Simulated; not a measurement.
## I(V) of Al(111) + 4 layers Os(0001) / 4.0 Å vacuum / Al(111)

What do a few layers of another metal do to the tunnel current? Case: Al(111) + 4 layers Os(0001) / 4.0 Å vacuum / Al(111).

Program: an electronic-structure code. Level of theory: plane-wave DFT, PBE, PAW files; density and current solved under bias between two reservoirs (Landauer), atoms on ideal sites; PAW set soft_1. Results are calculated unless marked as measured.

## Step 1: The structure

The cell holds 26 atoms: 22 Al and 4 Os. Cell: a = 2.862 Å, b = 2.862 Å, c = 72.808 Å, α = 90.0°, β = 90.0°, γ = 120.0°. It derives from Al and Os. Regions: left lead, 15 atoms (11 Al and 4 Os); right lead, 11 atoms (11 Al). Vacuum lies along c.

## Step 2: Under bias

The density is solved on a 8×8 mesh with one point along the slab's normal, since vacuum closes the cell; the transmission takes a finer 22×22 mesh, because tunnelling weighs small parts of the zone. The current is taken at 300 K, and the energy step of 0.036 eV resolves that Fermi function; the density is filled with the wider smearing of 0.1 eV, which the coarser mesh needs. The outer part of each lead acts as a reservoir. Both signs of the bias are run because the two electrodes differ.

input.yaml reads:

```yaml
crystal:
  lattice:
    - [2.862347037, 0.0, 0.0]
    - [-1.4311735185, 2.4788652485, 0.0]
    - [0.0, 0.0, 72.8077277977]
  atoms:
    - { symbol: Al, position: [0.0, 0.0, 0.0961436404] }
    - { symbol: Al, position: [0.3333333333, 0.6666666667, 0.1282432079] }
    - { symbol: Al, position: [0.6666666667, 0.3333333333, 0.1603427753] }
    - { symbol: Al, position: [0.0, 0.0, 0.1924423427] }
    - { symbol: Al, position: [0.3333333333, 0.6666666667, 0.2245419102] }
    - { symbol: Al, position: [0.6666666667, 0.3333333333, 0.2566414776] }
    - { symbol: Al, position: [0.0, 0.0, 0.2887410451] }
    - { symbol: Al, position: [0.3333333333, 0.6666666667, 0.3208406125] }
    - { symbol: Al, position: [0.6666666667, 0.3333333333, 0.35294018] }
    - { symbol: Al, position: [0.0, 0.0, 0.3850397474] }
    - { symbol: Al, position: [0.3333333333, 0.6666666667, 0.4171393149] }
    - { symbol: Os, position: [0.6666666667, 0.3333333333, 0.4467222934] }
    - { symbol: Os, position: [0.3333333333, 0.6666666667, 0.4737886829] }
    - { symbol: Os, position: [0.6666666667, 0.3333333333, 0.5008550725] }
    - { symbol: Os, position: [0.3333333333, 0.6666666667, 0.527921462] }
    - { symbol: Al, position: [0.3333333333, 0.6666666667, 0.5828606851] }
    - { symbol: Al, position: [0.6666666667, 0.3333333333, 0.6149602526] }
    - { symbol: Al, position: [0.0, 0.0, 0.64705982] }
    - { symbol: Al, position: [0.3333333333, 0.6666666667, 0.6791593875] }
    - { symbol: Al, position: [0.6666666667, 0.3333333333, 0.7112589549] }
    - { symbol: Al, position: [0.0, 0.0, 0.7433585224] }
    - { symbol: Al, position: [0.3333333333, 0.6666666667, 0.7754580898] }
    - { symbol: Al, position: [0.6666666667, 0.3333333333, 0.8075576573] }
    - { symbol: Al, position: [0.0, 0.0, 0.8396572247] }
    - { symbol: Al, position: [0.3333333333, 0.6666666667, 0.8717567921] }
    - { symbol: Al, position: [0.6666666667, 0.3333333333, 0.9038563596] }
kpoints:
  mp_grid: { grid: [8, 8, 1] }
hamiltonian:
  xc: pbe
  pseudopotentials: { kind: paw, paw: { folder: soft_1 } }
scf:
  occupations: { method: fermi_dirac, width: 0.1 }
  max_iter: 80
output:
  current_voltage:
    leads: [[4, 5], [19, 20]]
    bias: [0.5, -0.5, 1.0, -1.0]
    kmesh: [22, 22]
    de: 0.036
    electrode_ends: [14, 15]
  write_potential: true
  write_density: true
  volumetric_format: npy
  elf: true
```

The run is started by

```console
$ dft run input.yaml --threads 4 --pin off --max-ram 15360MiB --backend cpu --events-out ev --progress --plain --runs-dir out
```

Numbers of over 12 decimals in the logs are rounded to 6 here.

Log:

```text
Engine: dft, aarch64-unknown-linux-gnu
Pseudopotentials: kind: paw
Pseudopotential: Al, paw, valence charge 3, recommended cutoff 420 eV (normal), soft_1/Al.paw
Pseudopotential: Os, paw, valence charge 16, recommended cutoff 420 eV (normal), soft_1/Os.paw
Functional definition: PBE
  parameter kappa = 0.804
  parameter beta = 0.066725
  exchange = pbe_x(kappa = kappa, mu = beta*pi^2/3)
  correlation = pbe_c(beta = beta)
Crystal: 26 atoms, lattice volume = 516.598 Å³
Basis set: ecut = 420 eV, 10119 PW (Γ)
Bands: 91, of which v1, the nominal top of the filled ones, is band 65 counted from 1 (64 counted from 0)
Symmetry: 6 space group operations
Space group: P3m1 (ITA 156), of the structure as read, at distance tolerance 8.0e-5 Å
k-points: 10 of 64 (time reversal used)
Non-local potential: Al, projectors of the file, l = 0: 2, l = 1: 2, l = 2: 1
Non-local potential: Os, projectors of the file, l = 0: 3, l = 1: 2, l = 2: 2, l = 3: 1
PAW form: soft (Blöchl's): semilocal exchange-correlation on the pseudo side does not see the compensation charge
PAW one-centre angular grid: Al, 110 points (default); XC on 64 Gauss nodes
PAW one-centre angular grid: Os, 590 points (default); XC on 64 Gauss nodes
Initial wavefunctions: pseudopotential atomic-orbital guess
Functional: x = pbe(κ = 0.804, μ = 0.219515), c = pbe(β = 0.066725)
SCF iter   1: F=—  HF=-57368.523187 eV  |F-HF|=—  |Δ(HF+E_count)|=         —  Δρ=2.99e-2  dr2=4.65e1  ethr=3.10e-3  ⟨swp⟩=12.1  Hψ=4886  notcnv=0  defer=14
preconditioner: auto → LDOS  [metal: Δε(μ)=0.019 eV  Ē_g=6.632 eV  σ=0.100 eV  W_gap=0.05  n_scr=50 (ndim 8)  ℏωp=16.2 eV  f_vac=0.134  D(μ)=12.35/eV (n_scr^D=48)  β→1.0]
SCF iter   2: F=—  HF=-57366.857354 eV  |F-HF|=—  |Δ(HF+E_count)|=    1.67e0  Δρ=1.67e-2  dr2=5.91e0  ethr=3.10e-3  ⟨swp⟩=5.9  Hψ=2422  notcnv=0  defer=52
SCF iter   3: F=—  HF=-57366.288839 eV  |F-HF|=—  |Δ(HF+E_count)|=   5.69e-1  Δρ=7.24e-3  dr2=8.03e-1  ethr=3.10e-3  ⟨swp⟩=4.3  Hψ=1990  notcnv=0  defer=51
SCF iter   4: F=—  HF=-57366.114982 eV  |F-HF|=—  |Δ(HF+E_count)|=   1.74e-1  Δρ=1.65e-3  dr2=3.93e-2  ethr=6.18e-4  ⟨swp⟩=2.6  Hψ=1838  notcnv=0  defer=50
SCF iter   5: F=—  HF=-57366.109532 eV  |F-HF|=—  |Δ(HF+E_count)|=   5.45e-3  Δρ=5.75e-4  dr2=5.69e-3  ethr=3.03e-5  ⟨swp⟩=2.8  Hψ=1541  notcnv=0  defer=50
SCF iter   6: F=—  HF=-57366.109611 eV  |F-HF|=—  |Δ(HF+E_count)|=   7.88e-5  Δρ=2.45e-4  dr2=9.58e-4  ethr=4.37e-6  ⟨swp⟩=2.1  Hψ=1279  notcnv=0  defer=50
SCF iter   7: F=—  HF=-57366.109662 eV  |F-HF|=—  |Δ(HF+E_count)|=   5.15e-5  Δρ=7.62e-5  dr2=5.88e-5  ethr=7.37e-7  ⟨swp⟩=2.0  Hψ=1288  notcnv=0  defer=50
SCF iter   8: F=—  HF=-57366.109632 eV  |F-HF|=—  |Δ(HF+E_count)|=   3.03e-5  Δρ=2.27e-5  dr2=7.09e-6  ethr=4.52e-8  ⟨swp⟩=2.4  Hψ=1421  notcnv=0  defer=50
SCF iter   9: F=—  HF=-57366.109633 eV  |F-HF|=—  |Δ(HF+E_count)|=   1.39e-6  Δρ=8.36e-6  dr2=1.22e-6  ethr=5.45e-9  ⟨swp⟩=2.2  Hψ=1270  notcnv=0  defer=50
SCF iter  10: F=—  HF=-57366.109633 eV  |F-HF|=—  |Δ(HF+E_count)|=   2.47e-7  Δρ=2.39e-6  dr2=1.05e-7  ethr=9.40e-10  ⟨swp⟩=2.0  Hψ=1178  notcnv=0  defer=50
SCF iter  11: F=-57366.109633 eV  HF=-57366.109633 eV  |F-HF|=2.44e-9  |Δ(HF+E_count)|=   1.86e-8  Δρ=6.36e-7  dr2=4.46e-9  ethr=7.69e-11  ⟨swp⟩=26.2  Hψ=4110  notcnv=0
SCF 1 converged in 11 iterations: F = -57366.109633 eV  dr2 = 4.46e-9
[...]
bias +0 V, iteration  1: dr2 1.91e-1 eV, mean Fermi level 7.6088 eV
bias +0 V, iteration  2: dr2 6.95e-4 eV, mean Fermi level 7.6078 eV
bias +0 V, iteration  3: dr2 9.31e-5 eV, mean Fermi level 7.6083 eV
bias +0 V, iteration  4: dr2 1.28e-5 eV, mean Fermi level 7.6083 eV
bias +0 V, iteration  5: dr2 4.65e-6 eV, mean Fermi level 7.6083 eV
bias +0 V, iteration  6: dr2 4.64e-7 eV, mean Fermi level 7.6082 eV
bias +0 V, iteration  7: dr2 1.28e-8 eV, mean Fermi level 7.6082 eV
bias +0.5 V, iteration  1: dr2 1.54e2 eV, mean Fermi level 7.5784 eV
bias +0.5 V, iteration  2: dr2 1.23e1 eV, mean Fermi level 7.5950 eV
bias +0.5 V, iteration  3: dr2 6.72e-1 eV, mean Fermi level 7.5964 eV
bias +0.5 V, iteration  4: dr2 1.69e-2 eV, mean Fermi level 7.5993 eV
bias +0.5 V, iteration  5: dr2 1.05e-3 eV, mean Fermi level 7.5995 eV
bias +0.5 V, iteration  6: dr2 3.98e-4 eV, mean Fermi level 7.5990 eV
bias +0.5 V, iteration  7: dr2 6.46e-5 eV, mean Fermi level 7.5990 eV
[...]
bias -1 V, iteration  5: dr2 6.90e-4 eV, mean Fermi level 7.6163 eV
bias -1 V, iteration  6: dr2 6.76e-5 eV, mean Fermi level 7.6163 eV
bias -1 V, iteration  7: dr2 5.62e-6 eV, mean Fermi level 7.6163 eV
bias -1 V, iteration  8: dr2 7.01e-7 eV, mean Fermi level 7.6162 eV
bias -1 V, iteration  9: dr2 7.93e-8 eV, mean Fermi level 7.6162 eV
transmission: 229 of 2236 steps passed
transmission: 452 of 2236 steps passed
[...]
transmission: 2236 of 2236 steps passed
WARN: The output density's exchange-correlation potential varies sharply where the density is thin. Do not read a vacuum level from v_tot or v_xc, or from such a field of the output density. On a cell that repeats whose density bears no net charge and no dipole along the vacuum's axis use v_es (v_loc + v_h of the components); under efield.dipole_correction with no amplitude use v_es + v_field, which holds any externa [...]
SCF converged after 11 iterations
Free energy (F): -57366.109633 eV
Harris-Foulkes:  -57366.109633 eV  (|F-HF|=2.44e-9)
Internal energy: -57365.711317 eV  (E = F + TS)
E sigma→0 (E₀):  -57365.910475 eV
Entropy (-TS):   -0.398317 eV (-15.320 meV/atom)
Fermi energy:    7.606272 eV
--- Per-component energies (eV) ---
  E_band       = -1211.869964
  E_kinetic    = 2453.835771
  E_local      = -477570.411904  (includes V_loc(G=0)·N_el)
  E_nonlocal   = 1006.451454
  E_hartree    = 237796.376472
  E_xc         = -1758.411877
  E_vxc        = -1618.363108  (∫ρ·V_xc dr)
  E_paw        = -46515.703489  (= ΣΔE_a)
  E_vpaw       = -1076.144124  (= ΣTr[D̂ρ^β])
  E_aug_tail   = 0.001856  (compensation charges beyond the density's cutoff)
  E_ewald      = 227222.150401
  E_smearing   = -0.398317  (= −TS)
  E_closure    = -0.000000  (closes the sum)
  Σ components = -57366.109633   (vs F -57366.109633, Δ=0.00e0)
--- Band table (eV; the first three rows and the last of 10) ---
  k-point 0: bands = [... 61 lower, 7.1235, 7.4073, 7.7503, 7.7503, 8.1689, 8.5871, 9.0448, 9.0667, ... 22 higher]
  k-point 1: bands = [... 61 lower, 7.0902, 7.4614, 7.6528, 7.8033, 8.1874, 8.7823, 9.0704, 9.1019, ... 22 higher]
  k-point 2: bands = [... 61 lower, 7.7195, 7.7549, 8.2713, 8.5732, 8.8722, 9.0389, 9.3000, 9.4642, ... 22 higher]
  k-point 9: bands = [... 61 lower, 6.5226, 6.5404, 6.5664, 6.7551, 6.7845, 6.8920, 6.9534, 6.9868, ... 22 higher]
--- Current–voltage curve ---
  leads      : [4, 5] from 7.00 to 30.37 and [19, 20] from 42.44 to 65.81 Å, reservoirs outside 21.87 and 50.94
  electrodes : end at 38.44 and 42.44 Å
  density    : 131 bands, filled at a thermal energy of 1.000e-1 eV; current at 300 K
  bias (V)   current (A)   every other point   every other energy   edges, levels   drop (V)   electrons moved   misfit (meV)   iterations
        +0      0.0000e0            0.0000e0             0.0000e0        0.0000e0     +0.000            0.00e0           16.9   7
      +0.5     4.3319e-6           4.4984e-6            4.3448e-6      3.6287e-10     +0.449           1.09e-3           16.2   10
      -0.5    -4.8084e-6          -4.9341e-6           -4.8306e-6      1.0668e-10     -0.447          -1.42e-3           16.6   9
        +1     9.4848e-6           9.5275e-6            9.5040e-6      1.3221e-10     +0.916           3.00e-3           17.6   9
        -1    -1.2046e-5          -1.3127e-5           -1.2074e-5      9.0513e-11     -0.911          -3.03e-3           15.2   9
  At 0 V the conductance is 7.6661e-6 S, 1.0804e14 S/m².
```

Elapsed: 7.6 min, on 4 threads of Arm Neoverse V1, shared host; peak memory 2 GiB; 28 min of CPU time.

Reading the cycles: dr2 is the Hartree energy of the density residual (eV), the measure of convergence; HF is the Harris–Foulkes estimate of the energy, which meets the free energy F at convergence.

Numbers from this step:

```
free energy                               : -57366.1096 eV
energy at zero smearing                   : -57365.9105 eV
Fermi energy                              : 7.606 eV
conductance at 0 V                        : 1.08e14 S/m²
conductance at 0 V per cell               : 0.09894 G₀
current at 0.5 V                          : 4.33e-6 A
voltage drop at 0.5 V                     : 0.4486 V
current at -0.5 V                         : -4.81e-6 A
voltage drop at -0.5 V                    : -0.4471 V
current at 1 V                            : 9.48e-6 A
voltage drop at 1 V                       : 0.9155 V
current at -1 V                           : -1.20e-5 A
voltage drop at -1 V                      : -0.9109 V
cell area                                 : 7.095 Å²
I/V at the lowest positive bias, per cell : 0.1118 G₀
```

Cell area 7.095 Å². Current through one cell, I against bias:

| bias (V) | current through one cell, I (μA) |
| --- | --- |
| -1.000 | -12.0 |
| -0.500 | -4.81 |
| 0.000 | 0 |
| 0.500 | 4.33 |
| 1.000 | 9.48 |

Curves for up to five of the biases; the window between the two Fermi levels is ±V/2. The transmission per spin, zone mean by energy, zero at the mean Fermi level; read off at these points:

| energy (eV) | 0 V | 0.5 V | -0.5 V | 1 V | -1 V |
| --- | --- | --- | --- | --- | --- |
| -0.792 | - | - | - | 0.0915 | 0.0657 |
| -0.720 | - | - | - | 0.141 | 0.0707 |
| -0.648 | - | - | - | 0.109 | 0.0815 |
| -0.540 | - | 0.126 | 0.0937 | 0.111 | 0.0737 |
| -0.468 | - | 0.132 | 0.0905 | 0.107 | 0.0912 |
| -0.396 | - | 0.126 | 0.0840 | 0.135 | 0.102 |
| -0.324 | - | 0.0977 | 0.123 | 0.146 | 0.0969 |
| -0.252 | 0.113 | 0.0935 | 0.108 | 0.126 | 0.0882 |
| -0.216 | 0.133 | 0.0897 | 0.0981 | 0.115 | 0.102 |
| -0.144 | 0.0922 | 0.108 | 0.106 | 0.102 | 0.0772 |
| -0.072 | 0.0858 | 0.138 | 0.111 | 0.103 | 0.136 |
| -0.036 | 0.119 | 0.111 | 0.0648 | 0.105 | 0.152 |
| 0.000 | 0.104 | 0.0992 | 0.106 | 0.106 | 0.152 |
| 0.072 | 0.128 | 0.101 | 0.137 | 0.150 | 0.142 |
| 0.144 | 0.157 | 0.0882 | 0.138 | 0.112 | 0.169 |
| 0.252 | 0.170 | 0.138 | 0.193 | 0.105 | 0.208 |
| 0.324 | - | 0.153 | 0.199 | 0.145 | 0.253 |
| 0.396 | - | 0.184 | 0.217 | 0.135 | 0.260 |
| 0.468 | - | 0.182 | 0.254 | 0.171 | 0.237 |
| 0.540 | - | 0.205 | 0.276 | 0.209 | 0.266 |
| 0.648 | - | - | - | 0.205 | 0.272 |
| 0.720 | - | - | - | 0.228 | 0.297 |
| 0.792 | - | - | - | 0.277 | 0.311 |

Table of open channels of the leads at 0 V, zone mean by energy, zero at the Fermi level:

| energy (eV) | channels left | channels right |
| --- | --- | --- |
| -0.288 | 1.32 | 1.29 |
| -0.252 | 1.29 | 1.30 |
| -0.216 | 1.25 | 1.25 |
| -0.180 | 1.25 | 1.28 |
| -0.144 | 1.28 | 1.30 |
| -0.108 | 1.33 | 1.33 |
| -0.072 | 1.33 | 1.33 |
| -0.036 | 1.35 | 1.33 |
| 0.000 | 1.33 | 1.33 |
| 0.036 | 1.33 | 1.30 |
| 0.072 | 1.30 | 1.33 |
| 0.108 | 1.33 | 1.33 |
| 0.144 | 1.35 | 1.35 |
| 0.180 | 1.37 | 1.37 |
| 0.216 | 1.39 | 1.39 |
| 0.252 | 1.42 | 1.42 |
| 0.288 | 1.39 | 1.37 |

The Hartree potential energy less that at 0 V, planar mean by z:

| z (Å) | 0.5 V (eV) | -0.5 V (eV) | 1 V (eV) | -1 V (eV) |
| --- | --- | --- | --- | --- |
| 0.0 | -0.0168 | -0.00735 | -0.0294 | -0.00718 |
| 2.5 | 0.102 | -0.131 | 0.208 | -0.250 |
| 5.0 | 0.214 | -0.236 | 0.431 | -0.461 |
| 7.5 | 0.240 | -0.245 | 0.481 | -0.486 |
| 10.0 | 0.239 | -0.244 | 0.479 | -0.485 |
| 12.5 | 0.236 | -0.244 | 0.472 | -0.481 |
| 15.0 | 0.233 | -0.243 | 0.466 | -0.478 |
| 17.5 | 0.226 | -0.228 | 0.453 | -0.453 |
| 20.0 | 0.225 | -0.221 | 0.450 | -0.442 |
| 22.5 | 0.224 | -0.223 | 0.449 | -0.450 |
| 25.0 | 0.220 | -0.218 | 0.441 | -0.444 |
| 27.5 | 0.220 | -0.221 | 0.442 | -0.444 |
| 30.0 | 0.208 | -0.197 | 0.416 | -0.398 |
| 32.5 | 0.168 | -0.125 | 0.341 | -0.331 |
| 35.0 | 0.116 | -0.0856 | 0.245 | -0.190 |
| 37.5 | 0.0654 | -0.0137 | 0.143 | -0.0442 |
| 40.0 | -0.186 | 0.167 | -0.359 | 0.328 |
| 42.5 | -0.239 | 0.232 | -0.475 | 0.461 |
| 45.0 | -0.221 | 0.223 | -0.452 | 0.447 |
| 47.5 | -0.218 | 0.221 | -0.463 | 0.455 |
| 50.0 | -0.223 | 0.224 | -0.468 | 0.461 |
| 52.5 | -0.230 | 0.231 | -0.466 | 0.468 |
| 55.0 | -0.238 | 0.235 | -0.478 | 0.477 |
| 57.5 | -0.247 | 0.241 | -0.496 | 0.485 |
| 60.0 | -0.254 | 0.246 | -0.506 | 0.494 |
| 62.5 | -0.255 | 0.251 | -0.510 | 0.505 |
| 65.0 | -0.254 | 0.254 | -0.509 | 0.510 |
| 67.5 | -0.245 | 0.242 | -0.491 | 0.484 |
| 70.0 | -0.150 | 0.132 | -0.295 | 0.266 |
| 72.5 | -0.0314 | 0.00789 | -0.0586 | 0.0228 |

Valence density in the ca plane at fractional y = 0.667, with atoms of Al and Os within 0.2 Å of it. It is the smooth field of the valence electrons, not physical close to the nuclei.

Ten steps, logarithmic in the rise over the least value, from '0' (0.1 e/Å³) to '9' (7.9 e/Å³), each cell a mean:
```
22112222222222221122222356543333334565433332
22111222222222221122222356543333334565433332
22212222211222222222222345443455444454444554
11222222111122222211122333334788743333357887
01222221111112222200022223335899853333368998
00222221111112222200022223335899853333369998
11222222111122222211122333335789753333357987
22222222211222222222222344444566544444345664
```
Columns run along c (16.0 Å, from fractional 0.32 to 0.54 of the cell), rows up along a (2.9 Å). Atoms in or near the plane, at fractional coordinates: Al at (0.42, 0.33), Os at (0.47, 0.33), Os at (0.53, 0.33).

Electrostatic potential energy in the ca plane at fractional y = 0.667, with atoms of Al and Os within 0.2 Å of it. With pseudopotentials it is smooth inside the atoms' cores, unlike the true potential.

Ten even steps from '0' (-64 eV) to '9' (9 eV), each cell a mean:
```
99999878899887899999999875689999998656899999
99999878899877899999999875689999998656899999
88999988999988999988899987899866899878998668
87899999999999999878789999998411489999974124
98799999999999999789978999996100169999961002
98799999999999999789978999996100169999961001
87899999999999999878879999998411379999973114
78999988999988999987899987899766799878997668
```
Columns run along c (16.0 Å, from fractional 0.32 to 0.54 of the cell; values clipped at the 3rd and 97th percentile), rows up along a (2.9 Å). Atoms in or near the plane, at fractional coordinates: Al at (0.42, 0.33), Os at (0.47, 0.33), Os at (0.53, 0.33).

ELF in the ca plane at fractional y = 0.667, with atoms of Al and Os within 0.2 Å of it. It is the smooth field of the valence electrons, not physical close to the nuclei.

Values, 5 rows by 16 columns, each cell a mean:
```
0.36 0.33 0.34 0.29 0.35 0.31 0.36 0.25 0.14 0.57 0.61 0.47 0.52 0.61 0.59 0.50
0.31 0.33 0.34 0.32 0.30 0.34 0.35 0.21 0.17 0.62 0.59 0.52 0.59 0.53 0.57 0.57
0.32 0.42 0.55 0.34 0.30 0.44 0.56 0.20 0.26 0.47 0.21 0.60 0.59 0.33 0.45 0.60
0.34 0.43 0.54 0.32 0.30 0.44 0.54 0.21 0.28 0.42 0.26 0.60 0.57 0.28 0.41 0.60
0.29 0.35 0.42 0.34 0.29 0.38 0.43 0.20 0.20 0.61 0.48 0.56 0.61 0.47 0.54 0.59
```
Columns run along c (16.0 Å, from fractional 0.45 to 0.67 of the cell), rows up along a (2.9 Å). Atoms in or near the plane, at fractional coordinates: Os at (0.47, 0.33), Os at (0.53, 0.33), Al at (0.58, 0.33).

The biased cycles converged, and the potential of a lead differs from one period to the next by at most 18 meV, within some hundredths of an eV as wanted.

By hand: at 1 V the transmission averages 0.121 per spin between −V/2 and V/2, so I ≈ G0 T V = 7.748×10⁻⁵ S × 0.121 × 1 V = 9.4e-6 A, against 9.5e-6 A from the program's sum.

## Step 3: Differences of the sweep

This step: plane-wave DFT, PBE, PAW files; density and current solved under bias between two reservoirs (Landauer), differences of the sweep; PAW set soft_1.

Table of dI/dV by differences by bias:

| bias (V) | dI/dV by differences (G0 a cell) |
| --- | --- |
| -0.750 | 0.187 |
| -0.250 | 0.124 |
| 0.250 | 0.112 |
| 0.750 | 0.133 |

Rectification, by row:

| \|V\| (V) | I(+V) / \|I(-V)\| |
| --- | --- |
| 0.5 | 0.9009 |
| 1 | 0.7874 |

## Step 4: What came out

```
conductance at 0 V        : 1.1e14 S/m²
current density at -1 V   : -1.70e14 A/m²
current density at -0.5 V : -6.78e13 A/m²
current density at 0.5 V  : 6.11e13 A/m²
current density at 1 V    : 1.34e14 A/m²
voltage drop at 1 V       : 0.916 V
```

What this shows: The junction passes 1.3e14 A/m² at 1 V and has a conductance of 1.1e14 S/m² at 0 V. With 0.099 G0 per surface cell the junction lies between tunnelling and contact. 91.6 % of the bias falls between the cuts in the two leads at 1 V, the rest at the reservoirs. From 0.5 to 1 V in size, I/V changes by a factor of 1.1 on the positive branch (near linear) and 1.3 on the negative one (superlinear). At ±1 V the current is 1.3 times larger when the upper lead has the higher Fermi level, and the half mesh gives the same sense (1.4). On every other k-point the current differs by up to 9.0 % (at -1 V), a sign, though no proof, that the mesh serves. Spin-orbit coupling is left out, which matters for Os. Os(0001) is stretched by 4.7 % in plane to fit Al(111), at its own atomic volume.

[Logs are printed without paths, hosts, clocks, repeated set-up lines and the standing remarks that a program may print on its own settings, such as how far it seeks lower states.]

[Hosts, paths, dates, database ids (printed as entryN), source tags and the programs' standing remarks are cut or masked in the printed files.]
